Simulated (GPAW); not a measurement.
# 1T-BiSeBr monolayer: work function by functional and basis

Aim: the work function of both faces of 1T-BiSeBr monolayer, and its spread over functionals and bases. Where a layer proves gapped, the work function hangs on where the smearing puts the Fermi level, and the band edges take its place.

Main program and level: GPAW 26.7.0; GPAW, PAW setups; layer in a repeated cell with vacuum, relaxation of atoms and in-plane cell, in the first sound run; inputs show where later runs differ.

This is a report of a sequence of runs, with most program output left out.

**1. The structure**

The cell holds 3 atoms: 1 Br, 1 Bi and 1 Se. Cell: a = 4.220 Å, b = 4.220 Å, c = 21.005 Å, α = 90.0°, β = 90.0°, γ = 120.0°. Vacuum lies along c.

**2. Relaxation**

Forces are removed first; all later runs use this geometry.

Contents of run.py:

```python
import json
import numpy as np
from ase import Atoms
from ase.filters import FrechetCellFilter
from ase.optimize import BFGS
from gpaw import GPAW, PW

slab = Atoms(
    ['Br', 'Bi', 'Se'],
    positions=[
        [2.11000, 1.21821, 9.00000],
        [0.00000, 0.00000, 10.56632],
        [-0.00000, 2.43642, 12.00513]],
    cell=[[4.22, 0.0, 0.0], [-2.11, 3.65463, 0.0], [0.0, 0.0, 21.0051]],
    pbc=[True, True, True])

slab.calc = GPAW(mode=PW(600), xc='PBE', kpts={'size': (9, 9, 1), 'gamma': True},
                 occupations={'name': 'fermi-dirac', 'width': 0.05}, nbands='160%',
                 convergence={'density': 1e-05}, maxiter=200,
                 symmetry={'tolerance': 1e-3}, txt='slab.txt')
result = {}
# The in-plane cell is free; stress needs a cell that repeats along all three vectors
path = []
opt = BFGS(FrechetCellFilter(slab, mask=[1, 1, 0, 0, 0, 1]), maxstep=0.2)
opt.attach(lambda: path.append((slab.get_potential_energy(), slab.positions.tolist(), slab.get_forces().tolist())))
result['relaxed'] = bool(opt.run(fmax=0.02, steps=45))
result['path'] = path
result['cell'] = slab.cell.tolist()
print('in-plane lattice', slab.cell.cellpar().round(4)[[0, 1, 5]])
energy = slab.get_potential_energy()
fermi = slab.calc.get_fermi_level()
v = slab.calc.get_electrostatic_potential().mean((0, 1)) - fermi
n = slab.calc.get_pseudo_density().mean((0, 1))
L = slab.cell[2, 2]
z = np.arange(len(v)) * L / len(v)
low, high = slab.positions[:, 2].min(), slab.positions[:, 2].max()
below, above = np.interp([low - 6.8, high + 6.8], z, v)
slopes = [np.interp(x, z, np.gradient(v, z)) for x in (low - 6.8, high + 6.8)]
eps = np.array([[slab.calc.get_eigenvalues(k, s) for k in range(len(slab.calc.get_ibz_k_points()))]
                for s in range(slab.calc.get_number_of_spins())]) - fermi
top, bottom = eps[eps < 0].max(), eps[eps > 0].min()
dipole = slab.get_dipole_moment()[2]
print(f'energy {energy:.4f} eV, Fermi level {fermi:.4f} eV, dipole {dipole:.5f} e A')
print(f'potential 6.8 A off the faces, from the Fermi level: lower {below:.4f} eV, upper {above:.4f} eV')
print(f'slope of the potential there: lower {slopes[0]:.5f}, upper {slopes[1]:.5f} eV/A')
print(f'nearest levels on the mesh: {top:.4f} and {bottom:.4f} eV')
print('magnetic moment', round(slab.get_magnetic_moment(), 3))
result.update(energy=energy, fermi=fermi, dipole=dipole, below=below, above=above, slopes=slopes, edges=[top, bottom],
              z=z.tolist(), v=v.tolist(), n=n.tolist(), positions=slab.positions.tolist(),
              forces=slab.get_forces(apply_constraint=False).tolist(), moments=slab.get_magnetic_moments().tolist())
json.dump(result, open('result.json', 'w'))
```

Run with:

```sh
> OMP_NUM_THREADS=1 OPENBLAS_NUM_THREADS=1 python run.py
```

Run time: 8.7 min. Hardware: 1 thread of Arm Neoverse V1, shared host; peak memory 0.45 GiB.

Numbers from this step:

```yaml
dipole_along_the_normal: 0.04162 e·Å
levels_nearest_the_fermi_level_on_the_mesh: -0.8327, 0.7244 eV from the Fermi level
```

Electrostatic potential energy of an electron (without an applied field's), less the Fermi level, planar mean against z:

z (Å), electrostatic potential energy of an electron (without an applied field's), less the Fermi level, planar mean (eV) and a bar from the least value:
```
      0.0        5.6 ##############################
      0.5        5.6 ##############################
      1.0        5.6 ##############################
      1.5        5.6 ##############################
      2.0        5.6 ##############################
      2.5        5.6 ##############################
      3.0        5.6 ##############################
      3.5        5.6 ##############################
      4.0        5.7 ##############################
      4.5        5.7 ##############################
      5.0        5.7 ##############################
      5.5        5.7 ##############################
      6.0        5.7 ##############################
      6.5        5.7 ##############################
      7.0        5.6 ##############################
      7.5        5.0 #############################
      8.0        2.1 ########################
      8.5       -6.3 ###########
      9.0       -6.3 ###########
      9.5       -0.6 ####################
     10.0       -4.1 ###############
     10.5      -13.6 
     11.0      -10.4 #####
     11.5       -4.3 ##############
     12.0      -10.0 ######
     12.5       -6.4 ###########
     13.0        2.2 #########################
     13.5        4.6 ############################
     14.0        5.2 #############################
     14.5        5.4 #############################
     15.0        5.4 ##############################
     15.5        5.4 ##############################
     16.0        5.4 ##############################
     16.5        5.4 ##############################
     17.0        5.5 ##############################
     17.5        5.5 ##############################
     18.0        5.5 ##############################
     18.5        5.5 ##############################
     19.0        5.5 ##############################
     19.5        5.5 ##############################
     20.0        5.5 ##############################
     20.5        5.5 ##############################
```

Pseudo valence density, planar mean against z:

```csv
z (Å),"pseudo valence density, planar mean (e/Å³)"
5.5,7.5e-5
6.0,3.6e-4
6.5,0.00175
7.0,0.00847
7.5,0.0425
8.0,0.170
8.5,0.264
9.0,0.282
9.5,0.234
10.0,0.278
10.5,0.871
11.0,0.591
11.5,0.320
12.0,0.231
12.5,0.231
13.0,0.138
13.5,0.0361
14.0,0.00809
14.5,0.00185
15.0,4.3e-4
15.5,9.8e-5
16.0,2.2e-5
```

The relaxation lowered the energy of the cell by 0.289 eV (energies extrapolated to zero smearing; the optimiser's log prints free energies). The largest force left on a free atom is 0.020 eV/Å.

**3. The slab's potential**

With the geometry fixed, the planar mean of the potential gives the vacuum level on each side.

This step: GPAW, PAW setups; slab in vacuum (GPAW 26.7.0).

The cell differs from the one that the last finished run ended in (c 21.005 → 21.466 Å).

Edit run.py of step 2 so:

```diff
@@ -3,4 +3,2 @@
 from ase import Atoms
-from ase.filters import FrechetCellFilter
-from ase.optimize import BFGS
 from gpaw import GPAW, PW
@@ -10,21 +8,14 @@
     positions=[
-        [2.11000, 1.21821, 9.00000],
-        [0.00000, 0.00000, 10.56632],
-        [-0.00000, 2.43642, 12.00513]],
-    cell=[[4.22, 0.0, 0.0], [-2.11, 3.65463, 0.0], [0.0, 0.0, 21.0051]],
-    pbc=[True, True, True])
+        [2.09169, 1.20764, 9.00000],
+        [0.00000, -0.00000, 10.91660],
+        [0.00000, 2.41528, 12.46638]],
+    cell=[[4.18339, -0.0, 0.0], [-2.09169, 3.62292, 0.0], [0.0, 0.0, 21.4664]],
+    pbc=[True, True, False])
 
-slab.calc = GPAW(mode=PW(600), xc='PBE', kpts={'size': (9, 9, 1), 'gamma': True},
+slab.calc = GPAW(mode=PW(400), xc='PBE', kpts={'size': (9, 9, 1), 'gamma': True},
                  occupations={'name': 'fermi-dirac', 'width': 0.05}, nbands='160%',
                  convergence={'density': 1e-05}, maxiter=200,
+                 poissonsolver={'dipolelayer': 'xy'},
                  symmetry={'tolerance': 1e-3}, txt='slab.txt')
 result = {}
-# The in-plane cell is free; stress needs a cell that repeats along all three vectors
-path = []
-opt = BFGS(FrechetCellFilter(slab, mask=[1, 1, 0, 0, 0, 1]), maxstep=0.2)
-opt.attach(lambda: path.append((slab.get_potential_energy(), slab.positions.tolist(), slab.get_forces().tolist())))
-result['relaxed'] = bool(opt.run(fmax=0.02, steps=45))
-result['path'] = path
-result['cell'] = slab.cell.tolist()
-print('in-plane lattice', slab.cell.cellpar().round(4)[[0, 1, 5]])
 energy = slab.get_potential_energy()
```

It took 29 s on 1 thread; peak memory 0.23 GiB.

Numbers from this step:

```
dipole along the normal                    : 0.03118 e·Å
levels nearest the Fermi level on the mesh : -0.8340, 0.7265 eV from the Fermi level
upper work function                        : 5.373 eV
lower work function                        : 5.744 eV
upper ionisation energy                    : 6.207 eV
```

Table of electrostatic potential energy of an electron (without an applied field's), less the Fermi level, planar mean by z:

```csv
z (Å),"electrostatic potential energy of an electron (without an applied field's), less the Fermi level, planar mean (eV)"
0,5.56
1,5.74
2,5.74
3,5.74
4,5.74
5,5.74
6,5.74
7,5.68
8,4.18
9,-8.65
10,-1.02
11,-14.2
12,-5.66
13,-1.41
14,5.00
15,5.35
16,5.37
17,5.37
18,5.37
19,5.37
20,5.37
21,5.37
```

The pseudo valence density, planar mean oscillates, so the rows of the table below give means over windows of 1 Å about each position, cut where the curve ends. Its maxima inside the range that stand out by 2 % of the span (Å: e/Å³): 9.4: 0.288, 10.9: 0.972, 12.9: 0.249. Its minima: 9.9: 0.218, 12.5: 0.150.

The pseudo valence density, planar mean by z; means over each step:

```csv
z (Å),"pseudo valence density, planar mean (e/Å³)"
5,1.0e-5
6,2.4e-4
7,0.00553
8,0.105
9,0.265
10,0.273
11,0.703
12,0.289
13,0.179
14,0.0264
15,0.00142
16,7.3e-5
```

The layer is gapped, so the Fermi level lies somewhere inside the gap, set by smearing and numerics, and these work functions are no property of the material; the band edges below the vacuum level are. The potential is flat to 1.2e-5 eV/Å where it is read, so the vacuum is wide enough.

**4. Self-consistent run: xc = "revPBE"**

The same geometry under revPBE, to see how far the functional moves the levels against the vacuum.

Edit run.py of step 3 so:

```diff
@@ -14,3 +14,3 @@
 
-slab.calc = GPAW(mode=PW(400), xc='PBE', kpts={'size': (9, 9, 1), 'gamma': True},
+slab.calc = GPAW(mode=PW(400), xc='revPBE', kpts={'size': (9, 9, 1), 'gamma': True},
                  occupations={'name': 'fermi-dirac', 'width': 0.05}, nbands='160%',
```

It took 29 s on 1 thread; peak memory 0.23 GiB.

Numbers from this step:

```yaml
dipole_along_the_normal: 0.03102 e·Å
levels_nearest_the_fermi_level_on_the_mesh: -0.8689, 0.7610 eV from the Fermi level
upper_work_function: 5.258 eV
lower_work_function: 5.627 eV
upper_ionisation_energy: 6.127 eV
```

The electrostatic potential energy of an electron (without an applied field's), less the Fermi level, planar mean by z:

```csv
z (Å),"electrostatic potential energy of an electron (without an applied field's), less the Fermi level, planar mean (eV)"
0,5.44
1,5.63
2,5.63
3,5.63
4,5.63
5,5.63
6,5.62
7,5.56
8,4.08
9,-8.76
10,-1.14
11,-14.3
12,-5.76
13,-1.51
14,4.88
15,5.24
16,5.26
17,5.26
18,5.26
19,5.26
20,5.26
21,5.26
```

The pseudo valence density, planar mean oscillates, so the rows of the table below give means over windows of 1 Å about each position, cut where the curve ends. Its maxima inside the range that stand out by 2 % of the span (Å: e/Å³): 9.4: 0.288, 10.9: 0.972, 12.9: 0.249. Its minima: 9.9: 0.218, 12.5: 0.151.

The pseudo valence density, planar mean by z; means over each step:

```csv
z (Å),"pseudo valence density, planar mean (e/Å³)"
5,1.1e-5
6,2.4e-4
7,0.00547
8,0.105
9,0.266
10,0.272
11,0.703
12,0.289
13,0.179
14,0.0264
15,0.00140
16,7.5e-5
```

Force by atom:

```csv
atom,x (eV/Å),y (eV/Å),z (eV/Å),size
Br1,0.000,0.000,-0.106,0.106
Bi2,0.000,0.000,-0.020,0.020
Se3,0.000,0.000,0.127,0.127
```

The highest filled level lies 0.869 eV under the Fermi level, so the ionisation energy from the upper face is 5.258 + 0.869 = 6.127 eV, against 6.207 eV in the base run.

**5. Self-consistent run: xc = "vdW-DF2"**

The same geometry under vdW-DF2, to see how far the functional moves the levels against the vacuum (the van der Waals functionals take revPBE setups).

Edit run.py of step 4 so:

```diff
@@ -14,3 +14,3 @@
 
-slab.calc = GPAW(mode=PW(400), xc='revPBE', kpts={'size': (9, 9, 1), 'gamma': True},
+slab.calc = GPAW(mode=PW(400), xc='vdW-DF2', kpts={'size': (9, 9, 1), 'gamma': True},
                  occupations={'name': 'fermi-dirac', 'width': 0.05}, nbands='160%',
```

Wall time 44 s (1 thread); peak memory 0.43 GiB.

This step gave:

```
dipole along the normal                    : 0.03172 e·Å
levels nearest the Fermi level on the mesh : -0.8205, 0.7151 eV from the Fermi level
upper work function                        : 5.714 eV
lower work function                        : 6.091 eV
upper ionisation energy                    : 6.534 eV
```

Electrostatic potential energy of an electron (without an applied field's), less the Fermi level, planar mean against z:

```csv
z (Å),"electrostatic potential energy of an electron (without an applied field's), less the Fermi level, planar mean (eV)"
0,5.90
1,6.09
2,6.09
3,6.09
4,6.09
5,6.09
6,6.09
7,6.01
8,4.42
9,-8.59
10,-1.17
11,-14.4
12,-5.74
13,-1.31
14,5.27
15,5.69
16,5.71
17,5.71
18,5.71
19,5.71
20,5.71
21,5.71
```

The highest filled level lies 0.821 eV under the Fermi level, so the ionisation energy from the upper face is 5.714 + 0.821 = 6.534 eV, against 6.207 eV in the base run.

**6. OptPBE vdW: xc = "optPBE-vdW"**

The same geometry under optPBE-vdW, to see how far the functional moves the levels against the vacuum (the van der Waals functionals take revPBE setups).

Edit run.py of step 5 so:

```diff
@@ -14,3 +14,3 @@
 
-slab.calc = GPAW(mode=PW(400), xc='vdW-DF2', kpts={'size': (9, 9, 1), 'gamma': True},
+slab.calc = GPAW(mode=PW(400), xc='optPBE-vdW', kpts={'size': (9, 9, 1), 'gamma': True},
                  occupations={'name': 'fermi-dirac', 'width': 0.05}, nbands='160%',
```

Elapsed: 44 s, on 1 thread; peak memory 0.43 GiB.

Numbers from this step:

| Quantity | Value |
| --- | --- |
| dipole along the normal | 0.03122 e·Å |
| levels nearest the Fermi level on the mesh | -0.8478, 0.7415 eV from the Fermi level |
| upper work function | 5.560 eV |
| lower work function | 5.931 eV |
| upper ionisation energy | 6.408 eV |

The highest filled level lies 0.848 eV under the Fermi level, so the ionisation energy from the upper face is 5.560 + 0.848 = 6.408 eV, against 6.207 eV in the base run.

**7. Self-consistent run: xc = "RPBE"**

The same geometry under RPBE, to see how far the functional moves the levels against the vacuum.

Edit run.py of step 6 so:

```diff
@@ -14,3 +14,3 @@
 
-slab.calc = GPAW(mode=PW(400), xc='optPBE-vdW', kpts={'size': (9, 9, 1), 'gamma': True},
+slab.calc = GPAW(mode=PW(400), xc='RPBE', kpts={'size': (9, 9, 1), 'gamma': True},
                  occupations={'name': 'fermi-dirac', 'width': 0.05}, nbands='160%',
```

It took 28 s on 1 thread; peak memory 0.23 GiB.

Numbers from this step:

```
dipole along the normal                    : 0.03115 e·Å
levels nearest the Fermi level on the mesh : -0.8779, 0.7704 eV from the Fermi level
upper work function                        : 5.254 eV
lower work function                        : 5.624 eV
upper ionisation energy                    : 6.132 eV
```

Table of electrostatic potential energy of an electron (without an applied field's), less the Fermi level, planar mean by z:

```csv
z (Å),"electrostatic potential energy of an electron (without an applied field's), less the Fermi level, planar mean (eV)"
0,5.44
1,5.62
2,5.62
3,5.62
4,5.62
5,5.62
6,5.62
7,5.56
8,4.06
9,-8.80
10,-1.19
11,-14.4
12,-5.80
13,-1.54
14,4.87
15,5.23
16,5.25
17,5.25
18,5.25
19,5.25
20,5.25
21,5.25
```

The highest filled level lies 0.878 eV under the Fermi level, so the ionisation energy from the upper face is 5.254 + 0.878 = 6.132 eV, against 6.207 eV in the base run.

**8. Self-consistent run: xc = "LDA"**

The same geometry under LDA, to see how far the functional moves the levels against the vacuum.

Edit run.py of step 7 so:

```diff
@@ -14,3 +14,3 @@
 
-slab.calc = GPAW(mode=PW(400), xc='RPBE', kpts={'size': (9, 9, 1), 'gamma': True},
+slab.calc = GPAW(mode=PW(400), xc='LDA', kpts={'size': (9, 9, 1), 'gamma': True},
                  occupations={'name': 'fermi-dirac', 'width': 0.05}, nbands='160%',
```

Wall time 27 s (1 thread); peak memory 0.22 GiB.

This step gave:

```
dipole along the normal                    : 0.03246 e·Å
levels nearest the Fermi level on the mesh : -0.7640, 0.6566 eV from the Fermi level
upper work function                        : 5.665 eV
lower work function                        : 6.051 eV
upper ionisation energy                    : 6.429 eV
```

Electrostatic potential energy of an electron (without an applied field's), less the Fermi level, planar mean against z:

```csv
z (Å),"electrostatic potential energy of an electron (without an applied field's), less the Fermi level, planar mean (eV)"
0,5.86
1,6.05
2,6.05
3,6.05
4,6.05
5,6.05
6,6.05
7,5.99
8,4.49
9,-8.27
10,-0.592
11,-13.8
12,-5.27
13,-1.09
14,5.29
15,5.65
16,5.66
17,5.66
18,5.66
19,5.66
20,5.66
21,5.66
```

The highest filled level lies 0.764 eV under the Fermi level, so the ionisation energy from the upper face is 5.665 + 0.764 = 6.429 eV, against 6.207 eV in the base run.

**9. Real-space grid: mode = "fd"**

A real-space grid is a second complete basis, so it checks the plane-wave result.

Edit run.py of step 8 so:

```diff
@@ -3,3 +3,3 @@
 from ase import Atoms
-from gpaw import GPAW, PW
+from gpaw import GPAW
 
@@ -14,3 +14,3 @@
 
-slab.calc = GPAW(mode=PW(400), xc='LDA', kpts={'size': (9, 9, 1), 'gamma': True},
+slab.calc = GPAW(mode='fd', h=0.18, xc='PBE', kpts={'size': (9, 9, 1), 'gamma': True},
                  occupations={'name': 'fermi-dirac', 'width': 0.05}, nbands='160%',
```

The job ended after 99 s (1 thread; peak memory 0.55 GiB).

Numbers from this step:

- dipole along the normal: 0.03125 e·Å
- levels nearest the Fermi level on the mesh: -0.8336, 0.7250 eV from the Fermi level
- upper work function: 5.371 eV
- lower work function: 5.744 eV
- upper ionisation energy: 6.205 eV

The highest filled level lies 0.834 eV under the Fermi level, so the ionisation energy from the upper face is 5.371 + 0.834 = 6.205 eV, against 6.207 eV in the base run.

(Part 1 of 2 ends here.)

[Logs are printed without paths, hosts, clocks, repeated set-up lines and the standing remarks that a program may print on its own settings, such as how far it seeks lower states.]

[Hosts, paths, dates, database ids (printed as entryN), source tags and the programs' standing remarks are cut or masked in the printed files.]
